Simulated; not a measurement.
# From PBE to G0W0: SnSeS (1T monolayer (Janus)), part 2 of 2

How far does one-shot GW move the PBE gap of SnSeS (1T monolayer (Janus))?

PBE, then G0W0 on it, plane waves, PAW. Known limits of the many-body steps: finite bands, screening cutoff and k mesh; no spin-orbit coupling in G0W0; screening cutoff under 40 eV in some runs; crude mesh.

So far. Step 3 (Bands along the symmetry lines): Over mesh and path the gap is 0.973 eV, from k = Γ to k = (0.500, 0.000, 0.000). The least direct gap found is 1.365 eV, at k = (0.500, 0.000, 0.000).

In doubt: masses and optical values from hybrid runs of this build are listed as unsure (in some of the runs), which bears on the screening that GW takes from such a start.

### Step 4. The quasiparticle correction

G0W0 replaces the xc potential by a self-energy built once from the orbitals of the start. Levels are corrected in the window of bands that the input names, at points of the mesh.

This step: G0W0 on PBE, plane waves, PAW; PAW set soft_1.

Input file input.yaml:

```yaml
crystal:
  lattice:
    - [3.7883324457, 0.0, 0.0]
    - [-1.8941662229, 3.280792136, 0.0]
    - [0.0, 0.0, 29.3]
  atoms:
    - { symbol: Sn, position: [0.0, 0.0, 0.5026720531] }
    - { symbol: S, position: [0.3333333333, 0.6666666667, 0.5523797942] }
    - { symbol: Se, position: [0.6666666667, 0.3333333333, 0.4476202058] }
  periodic: [true, true, false]
kpoints:
  mp_grid: { grid: [6, 6, 1] }
hamiltonian:
  xc: pbe
  pseudopotentials: { kind: paw, paw: { folder: soft_1 } }
scf:
  occupations: { method: fixed }
  convergence: { dr2_threshold: 1.0e-10 }
gw:
  n_empty_bands: 706
  ecut_chi: 90.0
  qp_bands: [v2, c2]
  qp_kpoints: band_edges
  screening: { model: contour_deformation }
```

Run with:

```bash
$ dft run input.yaml --threads 8 --pin off --max-ram 17510MiB --backend cpu --events-out ev --progress --plain --runs-dir out
```

Numbers of over 12 decimals in the logs are rounded to 6 here.

The program printed:

```text
[...]
Crystal: 3 atoms, lattice volume = 364.162 Å³
Basis set: ecut = 420 eV, 7093 PW (Γ)
Bands: 22, of which v1, the nominal top of the filled ones, is band 18 counted from 1 (17 counted from 0)
Symmetry: 6 space group operations
[...]
k-points: 7 of 36 (time reversal used)
[...]
SCF iter   1: F=—  HF=-12396.886376 eV  |F-HF|=—  |Δ(HF+E_count)|=         —  Δρ=1.59e-2  dr2=1.52e0  ethr=3.10e-3  ⟨swp⟩=8.1  Hψ=810  notcnv=0  defer=13
[...]
SCF iter  12: F=-12396.470070 eV  HF=-12396.470070 eV  |F-HF|=1.27e-11  |Δ(HF+E_count)|=  2.00e-10  Δρ=7.91e-8  dr2=1.49e-11  ethr=1.00e-12  ⟨swp⟩=16.0  Hψ=967  notcnv=0
SCF 1 converged in 12 iterations: F = -12396.470070 eV  dr2 = 1.49e-11
[...]
G₀W₀ screening: q 1/7
[... further progress lines ...]
SCF converged after 12 iterations
Free energy (F): -12396.470070 eV
[...]
Internal energy: -12396.470070 eV  (E = F + TS)
E sigma→0 (E₀):  -12396.470070 eV
Fermi energy:    -6.252219 eV
[...]
--- Band table (eV; the first three rows and the last of 7) ---
  k-point 0: bands = [... 14 lower, -7.1455, -7.1455, -6.2522, -6.2522, -4.5986, -2.9801, -1.4557, -1.4557]
  k-point 1: bands = [... 14 lower, -7.6410, -7.4673, -7.1671, -6.3100, -3.9809, -2.2159, -1.1829, -0.9097]
  k-point 2: bands = [... 14 lower, -8.4406, -8.3476, -6.9788, -6.5290, -4.7785, -1.9087, -0.5742, -0.3193]
  k-point 6: bands = [... 14 lower, -9.7747, -9.4852, -7.1599, -7.0215, -4.2242, -0.7616, -0.6464, 0.4701]
--- G₀W₀: contour deformation, 7 samples at zero and on the imaginary axis and 3 off it, 36 q-points, 706 empty bands' worth ---
  eigenvalues of the whole cell's RPA ε∞ on this k-mesh (on a slab, of 1 + 4πα/V) = 1.1643, 2.9207, 2.9207; static W/v taken at q = 0 is 0.543168
  gw.qp_kpoints: band_edges: 6 of 7 stored k-points solved, in 1 pass; an edge of the gap read off the rows below is read off those points alone
    valence top: of the k-points left out ik 5 came nearest to being solved in a further pass, in band 18 (counted from 1, as in the quasiparticle table): it holds the edge there only if its correction is more favourable than any solved in that band by at least 0.541 eV; those differ by 0.069 eV
    conduction bottom: of the k-points left out ik 5 came nearest to being solved in a further pass, in band 19 (counted from 1, as in the quasiparticle table): it holds the edge there only if its correction is more favourable than any solved in that band by at least 0.847 eV; those differ by 0.106 eV
    ik  band        ε_KS         Σx   Σc(E_QP)       V_xc       Z   E_QP_lin       E_QP  E_QP is
     0    17     -6.2522   -17.5309     1.4599   -15.4594  0.7188    -6.8790    -6.8639  root
     0    18     -6.2522   -17.5309     1.4599   -15.4594  0.7188    -6.8790    -6.8639  root
     0    19     -4.5986   -11.1597    -2.9125   -14.5870  0.7544    -4.0775    -4.0837  root
     0    20     -2.9801    -8.1180    -3.6915   -12.2861  0.7664    -2.4970    -2.5036  root
     1    17     -7.1671   -16.9280     2.2119   -14.0124  0.6967    -7.8990    -7.8708  root
     1    18     -6.3100   -17.5848     1.5161   -15.4686  0.7157    -6.9244    -6.9101  root
     1    19     -3.9809   -11.7779    -3.1913   -15.5506  0.7324    -3.3871    -3.3995  root
     1    20     -2.2159    -7.8040    -3.7642   -12.0489  0.7653    -1.7314    -1.7352  root
     2    17     -6.9788   -17.3089     2.1319   -14.4875  0.7000    -7.6941    -7.6683  root
     2    18     -6.5290   -17.5667     1.6425   -15.3160  0.7102    -7.1533    -7.1373  root
     2    19     -4.7785   -10.7256    -3.0360   -14.2849  0.7426    -4.2471    -4.2553  root
     2    20     -1.9087    -7.8112    -3.8193   -12.1269  0.7556    -1.4098    -1.4123  root
     3    17     -6.9622   -17.3150     2.0760   -14.5571  0.6994    -7.6680    -7.6442  root
     3    18     -6.6448   -17.5596     1.7060   -15.2426  0.7070    -7.2746    -7.2558  root
     3    19     -5.2797   -10.6292    -2.8365   -13.9557  0.7454    -4.7834    -4.7897  root
     3    20     -1.9960    -7.6281    -3.8199   -11.9321  0.7701    -1.5032    -1.5120  root
     4    17     -7.2059   -16.8142     1.8811   -14.3018  0.6940    -7.8590    -7.8372  root
     4    18     -6.7424   -17.2797     1.9205   -14.6917  0.7065    -7.4311    -7.4100  root
     4    19     -3.9891   -11.7925    -3.2601   -15.6482  0.7258    -3.3787    -3.3934  root
     4    20     -1.3381    -7.8925    -4.0804   -12.5146  0.7583    -0.7833    -0.7965  root
     6    17     -7.1599   -17.2952     2.2125   -14.4306  0.6855    -7.8324    -7.8119  root
     6    18     -7.0215   -17.1464     1.9543   -14.5229  0.7016    -7.7172    -7.6906  root
     6    19     -4.2242   -11.1704    -3.2200   -14.9754  0.7279    -3.6267    -3.6392  root
     6    20     -0.7616    -7.8341    -4.0655   -12.4252  0.7449    -0.2213    -0.2359  root
```

Run time: 9.2 min. Hardware: 8 threads of Arm Neoverse V1, shared host; peak memory 14 GiB.

Numbers from this step:

```
bands summed                                    : 724
plane waves in the screening matrix             : 651
q-points in the mesh                            : 36
G0W0 gap over the corrected points              : 2.074 eV
k of the valence top                            : 0, 0, 0
k of the conduction bottom                      : 0, -0.5, 0
starting gap on the mesh                        : 0.9725 eV
Z at the valence top                            : 0.7188
Z at the conduction bottom                      : 0.7454
least direct G0W0 gap over the corrected points : 2.466 eV
```

Over 6 of 7 irreducible mesh points the G0W0 gap is 2.074 eV, from k = Γ to k = (0.000, -0.500, 0.000). The PBE gap of this run on the mesh is 0.973 eV. The two states that bound the G0W0 gap lie that far apart at the start, so the correction of the gap is 2.074 − 0.973 = +1.101 eV.

Labels follow the order of the start: v1 is the top filled band, c1 the lowest empty one; levels that stay degenerate share a row, the window can cut a multiplet, doubted levels are not marked in this list, bands outside the window were not corrected, and the list may be a part of the corrected levels. The levels before and after the correction (eV, zero at the valence-band top of each column):

|  | conduction bottom | valence top |
| --- | --- | --- |
| Kohn-Sham | 0.97 | 0.00 |
| G0W0 | 2.07 | 0.00 |

|  | level | occupation | energy (eV) |
| --- | --- | --- | --- |
| Kohn-Sham | Γ v2-v1 | 2 | 0.000 |
| Kohn-Sham | Γ c1 | 0 | 1.654 |
| Kohn-Sham | Γ c2 | 0 | 3.272 |
| Kohn-Sham | (0 -0.5 0) v2 | 2 | -0.710 |
| Kohn-Sham | (0 -0.5 0) v1 | 2 | -0.393 |
| Kohn-Sham | (0 -0.5 0) c1 | 0 | 0.973 |
| Kohn-Sham | (0 -0.5 0) c2 | 0 | 4.256 |
| G0W0 | Γ v2-v1 | 2 | 0.000 |
| G0W0 | Γ c1 | 0 | 2.780 |
| G0W0 | Γ c2 | 0 | 4.360 |
| G0W0 | (0 -0.5 0) v2 | 2 | -0.780 |
| G0W0 | (0 -0.5 0) v1 | 2 | -0.392 |
| G0W0 | (0 -0.5 0) c1 | 0 | 2.074 |
| G0W0 | (0 -0.5 0) c2 | 0 | 5.352 |

The parts of the quasiparticle energy for the two states that bound the G0W0 gap, in eV on the run's own scale (QP = start + Σx + Σc − Vxc, with Σc at the quasiparticle energy):

| edge | k | band | start | Σx | Σc | Vxc | Z | QP |
| --- | --- | --- | --- | --- | --- | --- | --- | --- |
| valence top | Γ | 17 | −6.252 | −17.531 | 1.460 | −15.459 | 0.719 | −6.864 |
| conduction bottom | (0.000, -0.500, 0.000) | 19 | −5.280 | −10.629 | −2.837 | −13.956 | 0.745 | −4.790 |

### Step 5. Spin-orbit coupling

This run has two-component orbitals with spin-orbit coupling.

This step: DFT, PBE with spin-orbit coupling, plane waves, PAW; PAW set soft_1.

Input file input.yaml:

```yaml
crystal:
  lattice:
    - [3.7883324457, 0.0, 0.0]
    - [-1.8941662229, 3.280792136, 0.0]
    - [0.0, 0.0, 29.3]
  atoms:
    - { symbol: Sn, position: [0.0, 0.0, 0.5026720531] }
    - { symbol: S, position: [0.3333333333, 0.6666666667, 0.5523797942] }
    - { symbol: Se, position: [0.6666666667, 0.3333333333, 0.4476202058] }
  periodic: [true, true, false]
kpoints:
  mp_grid: { grid: [9, 9, 1] }
  band_path:
    path:
      - [0, 0, 0]
      - [0.5, 0, 0]
      - [0.3333333333333, 0.3333333333333, 0]
      - [0, 0, 0]
    npoints: 10
hamiltonian:
  xc: pbe
  pseudopotentials: { kind: paw_fr, paw: { folder: soft_1 } }
scf:
  occupations: { method: fermi_dirac, width: 0.02 }
  n_extra_bands: 10
magnetization:
  noncollinear: true
  spin_orbit: true
output:
  eigenvalues: true
  forces: true
  stress: true
  write_density: true
  write_potential: true
  elf: true
  volumetric_format: npy
```

The program printed:

```text
[...]
non-collinear run that drives no moment, with spin-orbit: no starting moment large enough to seed its density (crystal.atoms[].spin), no starting occupations that ask for one, no magnetisation constraint and no magnetic field, so the semilocal B_xc is pinned to zero
Crystal: 3 atoms, lattice volume = 364.162 Å³
Basis set: ecut = 420 eV, 7093 PW (Γ), exchange–correlation on 54×54×400 points (8 copies of the dense FFT grid, shifted against one another)
Bands: 46, of which v1, the nominal top of the filled ones, is band 36 counted from 1 (35 counted from 0)
Symmetry: 6 space group operations + 6 with time reversal
[...]
k-points: 12 of 81 (time reversal used)
Projection manifold: j_resolved (fully-relativistic pseudo-atomic orbitals)
[...]
SCF iter   1: F=—  HF=-12399.194798 eV  |F-HF|=—  |Δ(HF+E_count)|=         —  Δρ=1.59e-2  dr2=1.53e0  dr2_m=0.00e0 (ungated)  ethr=3.10e-3  |M|=0.00e0 ∫|m|=0.00e0 μB  |m|>n=0.0e0 m-floor=0.0e0 τ_xc=0.0e0  β_m=0.30  ⟨swp⟩=17.1  Hψ=4248  notcnv=0  defer=3
[...]
SCF iter   9: F=-12398.786932 eV  HF=-12398.786932 eV  |F-HF|=2.05e-8  |Δ(HF+E_count)|=   5.37e-7  Δρ=4.29e-6  dr2=3.96e-8  dr2_m=0.00e0 (ungated)  ethr=2.78e-10  |M|=0.00e0 ∫|m|=0.00e0 μB  |m|>n=0.0e0 m-floor=0.0e0 τ_xc=0.0e0  ⟨swp⟩=30.8  Hψ=6155  notcnv=0
SCF 1 converged in 9 iterations: F = -12398.786932 eV  dr2 = 3.96e-8
[...]
WARN: The input density's exchange-correlation potential varies sharply where the density is thin. Do not read a vacuum level from v_tot or v_xc, or from such a field of the output density. On a cell that repeats whose density bears no net charge and no dipole along the vacuum's axis use v_es (v_loc + v_h of the components); under efield.dipole_correction with no amplitude use v_es + v_field, which holds any external [...]
SCF converged after 9 iterations
Magnetization: |M| = 0.0000 μB,  M = (+0.0000, +0.0000, +0.0000) μB
Absolute magnetization: 0.0000 μB (∫|m|)
  site 0: m = (+0.0000, +0.0000, +0.0000) μB, |m| = 0.0000 μB  (R = 1.08 Å)
  site 1: m = (+0.0000, +0.0000, +0.0000) μB, |m| = 0.0000 μB  (R = 1.08 Å)
  site 2: m = (+0.0000, +0.0000, +0.0000) μB, |m| = 0.0000 μB  (R = 1.12 Å)
Free energy (F): -12398.786932 eV
[...]
Internal energy: -12398.786932 eV  (E = F + TS)
E sigma→0 (E₀):  -12398.786932 eV
Fermi energy:    -5.685253 eV
[...]
--- Forces (eV/Å), atoms counted from 1 ---
  atom   1  Sn    -0.00000000    -0.00000000     0.01259525
  atom   2  S      0.00000000     0.00000000     0.00008465
  atom   3  Se    -0.00000000    -0.00000000    -0.01272396
  max |Σ_I F_I| component: 4.41e-5 eV/Å
--- 2D stress c σ (N/m, compression-positive) ---
       -0.047893       0.000000       0.000000
        0.000000      -0.047893       0.000000
        0.000000       0.000000       0.000000
  P = ½ c Tr σ = -0.0479 N/m
--- Band table (eV; the first three rows and the last of 12) ---
  k-point 0: bands = [... 32 lower, -6.3876, -6.3876, -6.1181, -6.1181, -4.5901, -4.5901, -3.0246, -3.0246, ... 6 higher]
  k-point 1: bands = [... 32 lower, -6.9501, -6.8954, -6.2600, -6.2497, -4.1391, -4.0797, -2.4691, -2.4109, ... 6 higher]
  k-point 2: bands = [... 32 lower, -7.1121, -7.0990, -6.3740, -6.3685, -4.1634, -4.1166, -2.1345, -2.0679, ... 6 higher]
  k-point 11: bands = [... 32 lower, -7.2274, -7.1203, -7.0248, -7.0053, -4.2593, -4.1864, -0.8823, -0.7642, ... 6 higher]
  ° read free of the cell's end (the report's vacuum.weakly_bound_levels)
```

Elapsed: 27 s, on 8 threads; peak memory 2.4 GiB.

Numbers from this step:

| Property | Result |
| --- | --- |
| filled bands | 36 |
| gap | 0.8445 eV |
| valence top at | Γ |
| conduction bottom at | M |
| least direct gap | 1.357 eV |
| cell height | 29.30 Å |
| thickness between outer atoms | 3.069 Å |
| ionisation potential (top face) | 6.290 eV |
| electron affinity (top face) | 5.446 eV |

Over mesh and path the gap is 0.844 eV, from k = Γ to k = (0.500, 0.000, 0.000). The least direct gap found is 1.357 eV, at k = (0.500, 0.000, 0.000). On the 9×9×1 mesh alone the same run gives 0.895 eV, so that mesh misses an edge of PBE+SOC: 0.895 − 0.844 = +0.051 eV. PBE+SOC against PBE: 0.844 − 0.973 = −0.129 eV. The runs also differ in mesh (6×6×1 and 9×9×1), so how much of this comes from spin-orbit coupling alone is not known. The program's warnings for this run: xc potential rough in thin density.

### Step 6. The runs together

Each gap is the least one over the points named; times are wall times on shared hosts, not benchmarks. A G0W0 time includes the run's own self-consistent start. Rows marked * are further runs, not shown as steps, whose inputs differ from the G0W0 step on the same start in the columns given; solver thresholds can differ too. Rows marked ? have an edge level that the program doubts. Symmetry makes (0.500, 0.000, 0.000) and (0.000, -0.500, 0.000) one point.

| level | mesh | files, cutoff | bands summed, screening | points | gap (eV) | valence top | conduction bottom | least direct gap (eV) | time |
| --- | --- | --- | --- | --- | --- | --- | --- | --- | --- |
| PBE | 6×6×1 | soft_1 PAW, 420 eV | - | mesh and path | 0.973 | Γ | (0.500, 0.000, 0.000) | 1.365 | 3 s |
| PBE+SOC | 9×9×1 | soft_1 PAW, 420 eV | - | mesh and path | 0.844 | Γ | (0.500, 0.000, 0.000) | 1.357 | 27 s |
| G0W0@PBE*? | 6×6×1 | soft_1 PAW, 420 eV | 134, 27 eV | 6 of 7 irreducible mesh points | 2.024 | Γ | (0.000, -0.500, 0.000) | 2.476 | 22 s |
| G0W0@PBE* | 6×6×1 | soft_1 PAW, 420 eV | 346, 54 eV | 6 of 7 irreducible mesh points | 2.035 | Γ | (0.000, -0.500, 0.000) | 2.450 | 1.7 min |
| G0W0@PBE | 6×6×1 | soft_1 PAW, 420 eV | 724, 90 eV | 6 of 7 irreducible mesh points | 2.074 | Γ | (0.000, -0.500, 0.000) | 2.466 | 9.2 min |
| G0W0@PBE* | 9×9×1 | soft_1 PAW, 420 eV | 346, 54 eV | 10 of 12 irreducible mesh points | 2.145 | Γ | (0.000, 0.444, 0.000) | 2.551 | 5.7 min |
| G0W0@PBE* | 3×3×1 | soft_1 PAW, 420 eV | 346, 54 eV | 2 of 3 irreducible mesh points | 2.201 | Γ | (0.000, 0.333, 0.000) | 2.376 | 27 s |

### Step 7. Results

```yaml
pbe_gap_over_mesh_and_path: 0.973 eV, from k = Γ to k = (0.500, 0.000, 0.000)
g0w0_pbe_gap_over_6_of_7_irreducible_mesh_points: 2.074 eV, from k = Γ to k = (0.000, -0.500, 0.000)
pbe_soc_gap_over_mesh_and_path: 0.844 eV
gw_settings: 6×6×1 mesh, 706 empty bands, screening to 90 eV, PAW set soft_1 files
known_limits: finite bands, screening cutoff and k mesh; no spin-orbit coupling in G0W0; screening cutoff under 40 eV in some runs; crude mesh
```

Over 6 of 7 irreducible mesh points the G0W0 gap is 2.074 eV, from k = Γ to k = (0.000, -0.500, 0.000). The PBE gap of this run on the mesh is 0.973 eV. The two states that bound the G0W0 gap lie that far apart at the start, so the correction of the gap is 2.074 − 0.973 = +1.101 eV. The valence state moves by −6.864 − (−6.252) = −0.612 eV and the conduction state by −4.790 − (−5.280) = +0.490 eV, on the run's own scale; how far single levels stand from their limit in bands is not shown. Both edges that PBE shows over mesh and path lie at k points where levels were corrected. Levels at other points were not corrected, so a lower G0W0 gap elsewhere in the zone is not ruled out. From 134 bands and 27 eV to 724 bands and 90 eV the gap moves by 2.074 − 2.024 = +0.050 eV (rung by rung 2.024, 2.035, 2.074 eV); bands and screening cutoff rise together, so their parts are not told apart. An edge row is in doubt in the run with 134 bands, so no limit is drawn and it is not known. With the 9×9×1 mesh in place of the 6×6×1 mesh and all else as in the G0W0@PBE row with 346 bands, the gap differs by 2.145 − 2.035 = +0.110 eV, and that of the start by 1.034 − 0.973 = +0.061 eV; an edge lies at another k point, so this need not be the shift of one pair of states. With the 3×3×1 mesh in place of the 6×6×1 mesh and all else as in the G0W0@PBE row with 346 bands, the gap differs by 2.201 − 2.035 = +0.166 eV, and that of the start by 1.448 − 0.973 = +0.475 eV; an edge lies at another k point, so this need not be the shift of one pair of states. G0W0 on other starts in this series, not shown as steps and not all at these settings: 2.482 eV on HSE06 (6×6×1, soft_1 PAW, 346 bands, 54 eV). PBE+SOC against PBE: 0.844 − 0.973 = −0.129 eV. The runs also differ in mesh (6×6×1 and 9×9×1), so how much of this comes from spin-orbit coupling alone is not known. What spin-orbit coupling does to the G0W0 levels was not computed, so no sum with the G0W0 gap is formed. The G0W0 runs are scalar-relativistic. G0W0 is shown with one set of atomic data (soft_1 PAW), so the error from the files is not known here. A screening cutoff under 40 eV is crude: G0W0@PBE with 134 bands at 27 eV. The 3×3×1 mesh is crude for this cell: the images of its supercell lie only 11 Å apart. Failed or unusable runs on PBE in this series, left out of the table: G0W0@PBE (6×6×1 mesh, soft_1 PAW files, 420 eV, 1297 empty bands) reached its time limit after 25 min.

[Paths, hosts, dates, memory and timing lines, banners, echoed tables and standing remarks are left out of the program output.]

[Logs are printed without paths, hosts, clocks, repeated set-up lines and the standing remarks that a program may print on its own settings, such as how far it seeks lower states.]

[Runs of the session that timed out or met a known fault of the program may be left out.]

[Cells called generated may have been cut or substituted from an entry of the Crystallography Open Database or the Materials Project.]

[Hosts, paths, dates, database ids (printed as entryN), source tags and the programs' standing remarks are cut or masked in the printed files.]
